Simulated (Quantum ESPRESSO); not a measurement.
# 1T-CdCl2, 1 layer: cutoff convergence, part 2 of 3

Aim: how far one choice must go before the vacuum level and the energy of 1T-CdCl2, 1 layer stand still, and what it costs.

Quantum ESPRESSO 7.5; plane-wave DFT, PBE, PseudoDojo norm-conserving pseudopotentials.

So far. Step 2 (Self-consistent run: ecutwfc 141 Ry, ecutrho 564 Ry): Inside the slab this potential holds the local part of the pseudopotentials, which can be repulsive at the nuclei; only its value in the vacuum has a meaning of its own.

## (3) Ground state: ecutwfc 118 Ry, ecutrho 472 Ry

c1.in

```
&control
  prefix = 'c1'
  outdir = './out'
  pseudo_dir = './pseudo'
  calculation = 'scf'
  tprnfor = .true.
/
&system
  ibrav = 0
  nat = 3
  ntyp = 2
  ecutwfc = 118
  ecutrho = 472
  occupations = 'smearing'
  smearing = 'fd'
  degauss = 0.004
  assume_isolated = 'esm'
  esm_bc = 'bc1'
/
&electrons
  conv_thr = 1e-07
  mixing_beta = 0.4
  electron_maxstep = 120
  mixing_mode = 'local-TF'
/
ATOMIC_SPECIES
  Cl  35.4500  Cl.dojo-sr-pbe-0.4.1-standard.upf
  Cd  112.4140  Cd.dojo-sr-pbe-0.4.1-standard.upf
CELL_PARAMETERS angstrom
  3.91000000000000 0.00000000000000 0.00000000000000
  -1.95500000000000 3.38615932879715 0.00000000000000
  0.00000000000000 0.00000000000000 18.78885438199983
ATOMIC_POSITIONS crystal
  Cl  0.666666666667 0.333333333333 -0.047604136624
  Cd  0.000000000000 0.000000000000 0.000000000000
  Cl  0.333333333333 0.666666666667 0.047604136624
K_POINTS automatic
  6 6 1 0 0 0
```

Launch:

```
$ OMP_NUM_THREADS=1 mpirun -n 4 pw.x -nk 2 -in c1.in > c1.out
```

The log of the run:

```text
[banner, memory and clock lines left out]
Program PWSCF v.7.5 starts
[...]
Message from routine setup:
[...]
number of electrons       =        34.00
     number of Kohn-Sham states=           21
     kinetic-energy cutoff     =     118.0000  Ry
     charge density cutoff     =     472.0000  Ry
[...]
number of k points=     7  Fermi-Dirac smearing, width (Ry)=  0.0040
[...]
Dense  grid:   290945 G-vectors     FFT dimensions: (  54,  54, 250)
[...]
negative rho (up, down):  1.965E-05 0.000E+00
     Starting wfcs are   18 randomized atomic wfcs +    3 random wfcs
[...]
negative rho (up, down):  1.348E-06 0.000E+00
[...]
estimated scf accuracy    <       0.14539165 Ry
[...]
estimated scf accuracy    <       0.08094571 Ry
[...]
negative rho (up, down):  5.889E-08 0.000E+00
[...]
estimated scf accuracy    <       0.01444284 Ry
[...]
negative rho (up, down):  5.429E-04 0.000E+00
[...]
estimated scf accuracy    <       0.00823729 Ry
[...]
negative rho (up, down):  2.677E-03 0.000E+00
[...]
estimated scf accuracy    <       0.00110379 Ry
[...]
negative rho (up, down):  1.434E-03 0.000E+00
[...]
estimated scf accuracy    <       0.00226479 Ry
[...]
negative rho (up, down):  1.015E-03 0.000E+00
[...]
estimated scf accuracy    <       0.00011949 Ry
[...]
negative rho (up, down):  9.709E-04 0.000E+00
[...]
estimated scf accuracy    <       0.00022072 Ry
[...]
negative rho (up, down):  7.705E-04 0.000E+00
[...]
estimated scf accuracy    <       0.00018674 Ry
[...]
negative rho (up, down):  7.537E-04 0.000E+00
[...]
estimated scf accuracy    <       0.00007970 Ry
[...]
negative rho (up, down):  2.807E-04 0.000E+00
[...]
estimated scf accuracy    <       0.00004668 Ry
[...]
negative rho (up, down):  2.001E-04 0.000E+00
[...]
estimated scf accuracy    <       0.00002033 Ry
[...]
negative rho (up, down):  6.136E-05 0.000E+00
[...]
estimated scf accuracy    <       0.00001087 Ry
[...]
negative rho (up, down):  3.493E-05 0.000E+00
[...]
estimated scf accuracy    <       0.00000345 Ry
[...]
negative rho (up, down):  2.819E-05 0.000E+00
[...]
estimated scf accuracy    <       0.00000064 Ry
[...]
negative rho (up, down):  1.964E-05 0.000E+00
[...]
estimated scf accuracy    <       0.00000013 Ry
[...]
the Fermi energy is    -4.4041 ev
!    total energy              =    -416.35966153 Ry
     estimated scf accuracy    <       0.00000002 Ry
     smearing contrib. (-TS)   =      -0.00000000 Ry
     internal energy E=F+TS    =    -416.35966153 Ry
[...]
one-electron contribution =     290.33458383 Ry
     hartree contribution      =    -151.19100440 Ry
     xc contribution           =     -66.79806368 Ry
     ewald contribution        =    -488.70517728 Ry
     convergence has been achieved in  17 iterations
[...]
Total force =     0.219227     Total SCF correction =     0.000056
[...]
```

Wall time 1.9 min (4 MPI ranks of Arm Neoverse V1, shared host); peak memory 0.8 GiB; 7.7 min of CPU time.

This step gave:

```
free energy                                                    : -5664.8618 eV
Fermi energy                                                   : -4.404 eV
valence top, on the run's zero                                 : -6.813 eV
conduction bottom, on the run's zero                           : -2.902 eV
vacuum line at the lower end of the cell, over the valence top : 6.813 eV
vacuum line at the upper end of the cell, over the valence top : 6.813 eV
```

The program's own clock; routines nest. Time by routine:

```
     routine  wall time (s)  calls
       PWSCF          115.5      1
   electrons          113.3      1
     c_bands          83.02     18
     cegterg          76.53     72
       h_psi          66.84    859
        fftw          64.26  13472
    vloc_psi          60.36    859
     mix_rho          19.16     18
        ffts          12.76   1986
    sum_band           8.49     18
  add_vuspsi           3.26    859
      calbec           3.23    875
h_psi:calbec           3.08    859
    v_of_rho           2.38     18
```

Counted from each run's own zero (the valence top), the vacuum level differs from the first run's by +1 meV.

## (4) Ground state: ecutwfc 94 Ry, ecutrho 376 Ry

c2.in, as its differences from the input of step 3:

```diff
@@ -1,3 +1,3 @@
 &control
-  prefix = 'c1'
+  prefix = 'c2'
   outdir = './out'
@@ -11,4 +11,4 @@
   ntyp = 2
-  ecutwfc = 118
-  ecutrho = 472
+  ecutwfc = 94
+  ecutrho = 376
   occupations = 'smearing'
```

Launch:

```
$ OMP_NUM_THREADS=1 mpirun -n 4 pw.x -nk 2 -in c2.in > c2.out
```

The log of the run:

```text
[banner, memory and clock lines left out]
Program PWSCF v.7.5 starts
[...]
Message from routine setup:
[...]
number of electrons       =        34.00
     number of Kohn-Sham states=           21
     kinetic-energy cutoff     =      94.0000  Ry
     charge density cutoff     =     376.0000  Ry
[...]
number of k points=     7  Fermi-Dirac smearing, width (Ry)=  0.0040
[...]
Dense  grid:   206691 G-vectors     FFT dimensions: (  45,  45, 225)
[...]
negative rho (up, down):  8.780E-05 0.000E+00
     Starting wfcs are   18 randomized atomic wfcs +    3 random wfcs
[...]
negative rho (up, down):  2.784E-05 0.000E+00
[...]
estimated scf accuracy    <       0.14188172 Ry
[...]
negative rho (up, down):  3.928E-06 0.000E+00
[...]
estimated scf accuracy    <       0.08130008 Ry
[...]
negative rho (up, down):  4.230E-07 0.000E+00
[...]
estimated scf accuracy    <       0.01182592 Ry
[...]
negative rho (up, down):  1.069E-03 0.000E+00
[...]
estimated scf accuracy    <       0.00421980 Ry
[...]
negative rho (up, down):  1.412E-03 0.000E+00
[...]
estimated scf accuracy    <       0.00054951 Ry
[...]
negative rho (up, down):  8.081E-04 0.000E+00
[...]
estimated scf accuracy    <       0.00020162 Ry
[...]
negative rho (up, down):  1.313E-03 0.000E+00
[...]
estimated scf accuracy    <       0.00100161 Ry
[...]
negative rho (up, down):  1.296E-03 0.000E+00
[...]
estimated scf accuracy    <       0.00034643 Ry
[...]
negative rho (up, down):  1.008E-03 0.000E+00
[...]
estimated scf accuracy    <       0.00013157 Ry
[...]
negative rho (up, down):  8.354E-04 0.000E+00
[...]
estimated scf accuracy    <       0.00001541 Ry
[...]
negative rho (up, down):  3.208E-04 0.000E+00
[...]
estimated scf accuracy    <       0.00000348 Ry
[...]
negative rho (up, down):  2.443E-04 0.000E+00
[...]
estimated scf accuracy    <       0.00004113 Ry
[...]
negative rho (up, down):  1.957E-04 0.000E+00
[...]
estimated scf accuracy    <       0.00000116 Ry
[...]
negative rho (up, down):  5.321E-05 0.000E+00
[...]
estimated scf accuracy    <       0.00000670 Ry
[...]
negative rho (up, down):  2.398E-05 0.000E+00
[...]
estimated scf accuracy    <       0.00000232 Ry
[...]
the Fermi energy is    -4.4000 ev
!    total energy              =    -416.35918644 Ry
     estimated scf accuracy    <       0.00000004 Ry
     smearing contrib. (-TS)   =      -0.00000000 Ry
     internal energy E=F+TS    =    -416.35918644 Ry
[...]
one-electron contribution =     290.33524106 Ry
     hartree contribution      =    -151.19128905 Ry
     xc contribution           =     -66.79796117 Ry
     ewald contribution        =    -488.70517728 Ry
     convergence has been achieved in  16 iterations
[...]
Total force =     0.219238     Total SCF correction =     0.000010
[...]
```

The job ended after 65 s (4 MPI ranks; peak memory 0.61 GiB; 4.3 min of CPU time).

Numbers from this step:

| Property | Result |
| --- | --- |
| free energy | -5664.8553 eV |
| Fermi energy | -4.4 eV |
| conduction bottom, on the run's zero | -2.903 eV |

The program's own clock; routines nest. Time by routine:

```
     routine  wall time (s)  calls
       PWSCF          64.19      1
   electrons          62.83      1
     c_bands          46.41     17
     cegterg          43.68     68
       h_psi          35.96    890
        fftw          32.31  13484
    vloc_psi          31.03    890
     mix_rho          10.71     17
        ffts           6.36   1862
    sum_band           4.24     17
  add_vuspsi           2.46    890
      calbec           2.45    906
h_psi:calbec           2.35    890
    v_of_rho           1.34     17
```

Counted from each run's own zero (the valence top), the vacuum level differs from the first run's by +1 meV.

## (5) SCF with pw.x: ecutwfc 80 Ry, ecutrho 320 Ry

c3.in, as its differences from the input of step 4:

```diff
@@ -1,3 +1,3 @@
 &control
-  prefix = 'c2'
+  prefix = 'c3'
   outdir = './out'
@@ -11,4 +11,4 @@
   ntyp = 2
-  ecutwfc = 94
-  ecutrho = 376
+  ecutwfc = 80
+  ecutrho = 320
   occupations = 'smearing'
```

Launch:

```
$ OMP_NUM_THREADS=1 mpirun -n 4 pw.x -nk 2 -in c3.in > c3.out
```

The log of the run:

```text
[banner, memory and clock lines left out]
Program PWSCF v.7.5 starts
[...]
Message from routine setup:
[...]
number of electrons       =        34.00
     number of Kohn-Sham states=           21
     kinetic-energy cutoff     =      80.0000  Ry
     charge density cutoff     =     320.0000  Ry
[...]
number of k points=     7  Fermi-Dirac smearing, width (Ry)=  0.0040
[...]
Dense  grid:   162263 G-vectors     FFT dimensions: (  45,  45, 216)
[...]
negative rho (up, down):  1.607E-04 0.000E+00
     Starting wfcs are   18 randomized atomic wfcs +    3 random wfcs
[...]
negative rho (up, down):  1.294E-05 0.000E+00
[...]
estimated scf accuracy    <       0.13527209 Ry
[...]
negative rho (up, down):  2.262E-08 0.000E+00
[...]
estimated scf accuracy    <       0.07710152 Ry
[...]
estimated scf accuracy    <       0.01025495 Ry
[...]
negative rho (up, down):  2.740E-03 0.000E+00
[...]
estimated scf accuracy    <       0.00337919 Ry
[...]
negative rho (up, down):  1.765E-04 0.000E+00
[...]
estimated scf accuracy    <       0.00681865 Ry
[...]
negative rho (up, down):  4.026E-04 0.000E+00
[...]
estimated scf accuracy    <       0.00015174 Ry
[...]
negative rho (up, down):  9.636E-04 0.000E+00
[...]
estimated scf accuracy    <       0.00112723 Ry
[...]
negative rho (up, down):  1.100E-03 0.000E+00
[...]
estimated scf accuracy    <       0.00025902 Ry
[...]
negative rho (up, down):  8.779E-04 0.000E+00
[...]
estimated scf accuracy    <       0.00012058 Ry
[...]
negative rho (up, down):  7.652E-04 0.000E+00
[...]
estimated scf accuracy    <       0.00001868 Ry
[...]
negative rho (up, down):  7.054E-04 0.000E+00
[...]
estimated scf accuracy    <       0.00002606 Ry
[...]
negative rho (up, down):  3.482E-04 0.000E+00
[...]
estimated scf accuracy    <       0.00001787 Ry
[...]
negative rho (up, down):  9.729E-05 0.000E+00
[...]
estimated scf accuracy    <       0.00000162 Ry
[...]
negative rho (up, down):  1.179E-04 0.000E+00
[...]
estimated scf accuracy    <       0.00000315 Ry
[...]
negative rho (up, down):  7.792E-05 0.000E+00
[...]
estimated scf accuracy    <       0.00000185 Ry
[...]
negative rho (up, down):  9.379E-05 0.000E+00
[...]
estimated scf accuracy    <       0.00000608 Ry
[...]
negative rho (up, down):  5.295E-05 0.000E+00
[...]
estimated scf accuracy    <       0.00000488 Ry
[...]
negative rho (up, down):  3.113E-05 0.000E+00
[...]
estimated scf accuracy    <       0.00000386 Ry
[...]
the Fermi energy is    -4.3978 ev
!    total energy              =    -416.34985072 Ry
     estimated scf accuracy    <       0.00000002 Ry
     smearing contrib. (-TS)   =      -0.00000000 Ry
     internal energy E=F+TS    =    -416.34985072 Ry
[...]
one-electron contribution =     290.35946676 Ry
     hartree contribution      =    -151.20936733 Ry
     xc contribution           =     -66.79477287 Ry
     ewald contribution        =    -488.70517728 Ry
     convergence has been achieved in  19 iterations
[...]
Total force =     0.219445     Total SCF correction =     0.000072
[...]
```

Run time: 64 s. Hardware: 4 MPI ranks; peak memory 0.52 GiB.

This step gave:

- free energy: -5664.7283 eV
- Fermi energy: -4.398 eV
- conduction bottom, on the run's zero: -2.902 eV
- gap by band count: 3.912 eV

The program's own clock; routines nest. Time by routine:

```
     routine  wall time (s)  calls
       PWSCF          63.91      1
   electrons          62.67      1
     c_bands          44.83     20
     cegterg          42.96     80
       h_psi           36.3    977
        fftw          33.62  14610
    vloc_psi          31.99    977
     mix_rho          11.51     20
        ffts           7.19   2234
    sum_band           4.69     20
  add_vuspsi           2.15    977
      calbec           2.15    993
h_psi:calbec           2.06    977
    v_of_rho           1.49     20
```

Counted from each run's own zero (the valence top), the vacuum level differs from the first run's by +2 meV.

## (6) SCF with pw.x: ecutwfc 66 Ry, ecutrho 264 Ry

c4.in, as its differences from the input of step 5:

```diff
@@ -1,3 +1,3 @@
 &control
-  prefix = 'c3'
+  prefix = 'c4'
   outdir = './out'
@@ -11,4 +11,4 @@
   ntyp = 2
-  ecutwfc = 80
-  ecutrho = 320
+  ecutwfc = 66
+  ecutrho = 264
   occupations = 'smearing'
```

Launch:

```
$ OMP_NUM_THREADS=1 mpirun -n 4 pw.x -nk 2 -in c4.in > c4.out
```

The log of the run:

```text
[banner, memory and clock lines left out]
Program PWSCF v.7.5 starts
[...]
Message from routine setup:
[...]
number of electrons       =        34.00
     number of Kohn-Sham states=           21
     kinetic-energy cutoff     =      66.0000  Ry
     charge density cutoff     =     264.0000  Ry
[...]
number of k points=     7  Fermi-Dirac smearing, width (Ry)=  0.0040
[...]
Dense  grid:   121509 G-vectors     FFT dimensions: (  40,  40, 192)
[...]
negative rho (up, down):  8.189E-04 0.000E+00
     Starting wfcs are   18 randomized atomic wfcs +    3 random wfcs
[...]
negative rho (up, down):  4.764E-05 0.000E+00
[...]
estimated scf accuracy    <       0.13740081 Ry
[...]
negative rho (up, down):  2.328E-08 0.000E+00
[...]
estimated scf accuracy    <       0.07860562 Ry
[...]
estimated scf accuracy    <       0.01021082 Ry
[...]
negative rho (up, down):  1.281E-03 0.000E+00
[...]
estimated scf accuracy    <       0.00328453 Ry
[...]
negative rho (up, down):  3.891E-05 0.000E+00
[...]
estimated scf accuracy    <       0.00343283 Ry
[...]
negative rho (up, down):  3.149E-06 0.000E+00
[...]
estimated scf accuracy    <       0.00013136 Ry
[...]
negative rho (up, down):  6.550E-04 0.000E+00
[...]
estimated scf accuracy    <       0.00051459 Ry
[...]
negative rho (up, down):  9.014E-04 0.000E+00
[...]
estimated scf accuracy    <       0.00011864 Ry
[...]
negative rho (up, down):  6.708E-04 0.000E+00
[...]
estimated scf accuracy    <       0.00005686 Ry
[...]
negative rho (up, down):  6.877E-04 0.000E+00
[...]
estimated scf accuracy    <       0.00000350 Ry
[...]
negative rho (up, down):  5.241E-04 0.000E+00
[...]
estimated scf accuracy    <       0.00000420 Ry
[...]
negative rho (up, down):  5.539E-05 0.000E+00
[...]
estimated scf accuracy    <       0.00000108 Ry
[...]
negative rho (up, down):  6.159E-05 0.000E+00
[...]
estimated scf accuracy    <       0.00000436 Ry
[...]
negative rho (up, down):  5.087E-05 0.000E+00
[...]
estimated scf accuracy    <       0.00000163 Ry
[...]
estimated scf accuracy    <       0.00000074 Ry
[...]
estimated scf accuracy    <       0.00000013 Ry
[...]
estimated scf accuracy    <       0.00000037 Ry
[...]
estimated scf accuracy    <       0.00000021 Ry
[...]
the Fermi energy is    -4.4010 ev
!    total energy              =    -416.27188352 Ry
     estimated scf accuracy    <          1.0E-08 Ry
     smearing contrib. (-TS)   =      -0.00000000 Ry
     internal energy E=F+TS    =    -416.27188352 Ry
[...]
one-electron contribution =     290.55365572 Ry
     hartree contribution      =    -151.34416427 Ry
     xc contribution           =     -66.77619769 Ry
     ewald contribution        =    -488.70517728 Ry
     convergence has been achieved in  19 iterations
[...]
Total force =     0.219104     Total SCF correction =     0.000133
[...]
```

Elapsed: 44 s, on 4 MPI ranks; peak memory 0.43 GiB; 2.9 min of CPU time.

Read from the output:

* free energy: -5663.6675 eV
* Fermi energy: -4.401 eV
* valence top, on the run's zero: -6.815 eV
* conduction bottom, on the run's zero: -2.892 eV
* gap by band count: 3.922 eV
* vacuum line at the lower end of the cell, over the valence top: 6.815 eV
* vacuum line at the upper end of the cell, over the valence top: 6.815 eV

The program's own clock; routines nest. Time by routine:

```
     routine  wall time (s)  calls
       PWSCF          43.47      1
   electrons          42.55      1
     c_bands          30.75     20
     cegterg          28.89     80
       h_psi          23.48    971
        fftw          20.79  14916
    vloc_psi          20.13    971
     mix_rho            7.7     20
        ffts           4.49   2206
    sum_band           2.94     20
      calbec           1.67    987
  add_vuspsi           1.66    971
h_psi:calbec            1.6    971
    v_of_rho           1.02     20
```

Counted from each run's own zero (the valence top), the vacuum level differs from the first run's by +3 meV.

(Part 2 of 3 ends here.)

[Logs are printed without paths, hosts, clocks, repeated set-up lines and the standing remarks that a program may print on its own settings, such as how far it seeks lower states.]

[Hosts, paths, dates, database ids (printed as entryN), source tags and the programs' standing remarks are cut or masked in the printed files.]

[Maps of the electrostatic potential energy from the unnamed code leave out the sawtooth potential of an applied field or a dipole correction, so their vacuum need not be flat; planar profiles and work functions include it.]
